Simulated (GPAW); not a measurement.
# Calculated records

```json
{"subject": "A GW chain in GPAW: TlTe (GaSe-type monolayer)", "lattice_ang": [[4.3228, 0.0, 0.0], [-2.1614, 3.7436, 0.0], [0.0, 0.0, 16.2]], "atoms": [["Tl", 0.3333, 0.6667, 0.5859], ["Tl", 0.3333, 0.6667, 0.4141], ["Te", 0.6667, 0.3333, 0.6717], ["Te", 0.6667, 0.3333, 0.3283]], "method": "DFT, LDA, plane waves, PAW (and 1 further level or step)", "program": "GPAW 26.7.0", "settings_of_one_run": "cutoff 550 eV, GPAW PAW setups 1.2.1 data release, 6×6×1 k-mesh", "cost": "4 runs, 6.1 min in all on 4 MPI ranks of Arm Neoverse V2, shared host (the runs of this entry)", "notes": "Values taken over the cell’s volume include its vacuum. The start is a generated structure, not a measured one. Limits: no spin-orbit coupling. Only 2 of the mesh’s irreducible points were corrected, so a valley elsewhere could overtake. Bands and cutoff are finite, so the gap is not at the basis limit. The miss can reach some tenths of an eV and take either sign; the mesh is an error of its own. Mesh or cutoff lie under what a gap needs, so these runs test behaviour and cost; their gaps are not to be quoted.", "results": {"lda_gap": "0.84 eV, indirect", "g0w0_gap_on_the_mesh": "1.65 eV", "g0w0_gap_over_the_zone_rigid_shift": "1.62 eV", "gw_settings": "6×6×1 mesh, 128 bands, screening to 36 eV, full frequency, Hilbert transform", "known_limits": "not at the basis limit; no spin-orbit coupling"}}
```

[Paths, hosts, dates, memory and timing lines, banners, echoed tables and standing remarks are left out of the program output.]

[Logs are printed without paths, hosts, clocks, repeated set-up lines and the standing remarks that a program may print on its own settings, such as how far it seeks lower states.]

[Runs of the session that timed out or met a known fault of the program may be left out.]

[Hosts, paths, dates, database ids (printed as entryN), source tags and the programs' standing remarks are cut or masked in the printed files.]
